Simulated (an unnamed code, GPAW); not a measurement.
# 1T-CaI2 bilayer, AB in an electric field, part 2 of 2

Aim: the dipole that a field along the normal induces in 1T-CaI2 bilayer, AB.

GPAW 26.7.0 and the unnamed code; unnamed-code plane waves; layer without images along its normal, relaxation of atoms and in-plane cell, with D3(BJ) dispersion (the session's first sound run).

So far. Step 8 (Field on): The dipole is now 0.0965 e Å, against 4.7e-4 in the run without a field.

## Step 9: Field on

run.py reads:

```python
import json
import numpy as np
from ase import Atoms
from gpaw import GPAW, PW
from gpaw.external import ConstantElectricField

slab = Atoms(
    ['I', 'Ca', 'I', 'I', 'Ca', 'I'],
    positions=[
        [2.21916, 1.28124, 8.00000],
        [-0.00000, -0.00000, 9.79043],
        [0.00000, 2.56247, 11.57429],
        [-0.00000, 0.00000, 14.99043],
        [0.00000, 2.56247, 16.77429],
        [2.21916, 1.28124, 18.56472]],
    cell=[[4.43833, -0.0, 0.0], [-2.21916, 3.84371, -0.0], [0.0, -0.0, 26.5647]],
    pbc=[True, True, False])

slab.calc = GPAW(mode=PW(400), xc='PBE', kpts={'size': (9, 9, 1), 'gamma': True},
                 occupations={'name': 'fermi-dirac', 'width': 0.05}, nbands='140%',
                 convergence={'density': 1e-05}, maxiter=200,
                 poissonsolver={'dipolelayer': 'xy'},
                 external=ConstantElectricField(0.2, [0, 0, 1]),
                 symmetry={'tolerance': 1e-3}, txt='slab.txt')
result = {}
energy = slab.get_potential_energy()
fermi = slab.calc.get_fermi_level()
v = slab.calc.get_electrostatic_potential().mean((0, 1)) - fermi
n = slab.calc.get_pseudo_density().mean((0, 1))
L = slab.cell[2, 2]
z = np.arange(len(v)) * L / len(v)
low, high = slab.positions[:, 2].min(), slab.positions[:, 2].max()
below, above = np.interp([low - 5.8, high + 5.8], z, v)
slopes = [np.interp(x, z, np.gradient(v, z)) for x in (low - 5.8, high + 5.8)]
eps = np.array([[slab.calc.get_eigenvalues(k, s) for k in range(len(slab.calc.get_ibz_k_points()))]
                for s in range(slab.calc.get_number_of_spins())]) - fermi
top, bottom = eps[eps < 0].max(), eps[eps > 0].min()
dipole = slab.get_dipole_moment()[2]
print(f'energy {energy:.4f} eV, Fermi level {fermi:.4f} eV, dipole {dipole:.5f} e A')
print(f'potential 5.8 A off the faces, from the Fermi level: lower {below:.4f} eV, upper {above:.4f} eV')
print(f'slope of the potential there: lower {slopes[0]:.5f}, upper {slopes[1]:.5f} eV/A')
print(f'nearest levels on the mesh: {top:.4f} and {bottom:.4f} eV')
print('magnetic moment', round(slab.get_magnetic_moment(), 3))
result.update(energy=energy, fermi=fermi, dipole=dipole, below=below, above=above, slopes=slopes, edges=[top, bottom],
              z=z.tolist(), v=v.tolist(), n=n.tolist(), positions=slab.positions.tolist(),
              forces=slab.get_forces(apply_constraint=False).tolist(), moments=slab.get_magnetic_moments().tolist())
json.dump(result, open('result.json', 'w'))
```

Run with:

```console
$ OMP_NUM_THREADS=1 OPENBLAS_NUM_THREADS=1 python run.py
```

The dipole is now 0.193 e Å, against 4.7e-4 in the run without a field.

## Step 10: Field on

run.py: that of step 9 with these lines changed.

```diff
@@ -22,3 +22,3 @@
                  poissonsolver={'dipolelayer': 'xy'},
-                 external=ConstantElectricField(0.2, [0, 0, 1]),
+                 external=ConstantElectricField(0.3, [0, 0, 1]),
                  symmetry={'tolerance': 1e-3}, txt='slab.txt')
```

The dipole is now 0.290 e Å, against 4.7e-4 in the run without a field.

## Step 11: The series

The members are put on one axis.

This step: induced dipole against applied field (GPAW 26.7.0).

The dipole along the normal by field:

| field (V/Å) | dipole along the normal (e·Å) |
| --- | --- |
| -0.200 | -0.193 |
| -0.100 | -0.0965 |
| -0.050 | -0.0483 |
| 0.000 | 4.7e-4 |
| 0.050 | 0.0483 |
| 0.100 | 0.0965 |
| 0.200 | 0.193 |
| 0.300 | 0.290 |

## Step 12: A changed run

One more run, with changed settings.

This step: GPAW, PAW setups; slab in vacuum (GPAW 26.7.0).

run.py: that of step 10 with these lines changed.

```diff
@@ -16,3 +16,3 @@
     cell=[[4.43833, -0.0, 0.0], [-2.21916, 3.84371, -0.0], [0.0, -0.0, 26.5647]],
-    pbc=[True, True, False])
+    pbc=[True, True, True])
 
@@ -20,5 +20,4 @@
                  occupations={'name': 'fermi-dirac', 'width': 0.05}, nbands='140%',
-                 convergence={'density': 1e-05}, maxiter=200,
-                 poissonsolver={'dipolelayer': 'xy'},
-                 external=ConstantElectricField(0.3, [0, 0, 1]),
+                 convergence={'density': 1e-05}, maxiter=100,
+                 external=ConstantElectricField(0.1, [0, 0, 1]),
                  symmetry={'tolerance': 1e-3}, txt='slab.txt')
```

The run finished. A setting was moved off its sound value on purpose, so it serves as a test and not as the result.

The fault put into the input: a field without a dipole layer in a repeating cell (field = 0.1, dipole = false and pbc_z = true).

Side by side:

| quantity | this run | sound run | difference |
| --- | --- | --- | --- |
| dipole along the normal (e·Å) | 0.15715 | 4.689e-4 | 0.157 |

The two runs differ clearly in the dipole along the normal: 0.157 e·Å against 4.7e-4 e·Å.

## Step 13: What came out

```yaml
work_function_both_faces_fermi_level_placed_in_the_gap_by_the_smearing: 4.25 eV
ionisation_energy_from_the_upper_face_highest_filled_level_on_the_mesh: 6.63 eV
electron_affinity_from_the_upper_face_lowest_empty_kohn_sham_level_on_the_mesh: 2.93 eV
dipole_along_the_normal: 4.7e-4 e Å, near the numerical noise
induced_dipole_per_field: 0.966 e Å per V/Å
out_of_plane_polarisability_per_area_alpha_eps_0_a: 10.2 Å
```

In words: The field induces 0.966 e Å per V/Å, a polarisable thickness α/(ε0 A) of 10.2 Å beside 10.6 Å between the outermost nuclei. A perfect conductor would give the distance between its two image planes; a dielectric of thickness t gives t(1 - 1/ε). The levels nearest the Fermi level on the mesh lie 3.69 eV apart, so the slab is gapped there: the smearing puts the Fermi level inside the gap, and from either face the ionisation energy is the work function plus 2.4 eV. Both are Kohn-Sham levels on the mesh, and semilocal gaps are too small, so the affinity tends to come out too large and the ionisation energy too small. The induced dipole is linear in the field over this range. The layers' spacing was relaxed with a D3(BJ) dispersion term, which the later single points do not need. With elements this heavy, spin-orbit coupling can move band edges by tenths of an eV. The small printed dipole stands for a step of -5.0 meV from the lower to the upper face, and the probes find 0.014 meV; values this small are near the numerical noise of both. The layer's cell and atoms come from the relaxation; spin-orbit coupling and temperature are left out.

[Logs are printed without paths, hosts, clocks, repeated set-up lines and the standing remarks that a program may print on its own settings, such as how far it seeks lower states.]

[Hosts, paths, dates, database ids (printed as entryN), source tags and the programs' standing remarks are cut or masked in the printed files.]
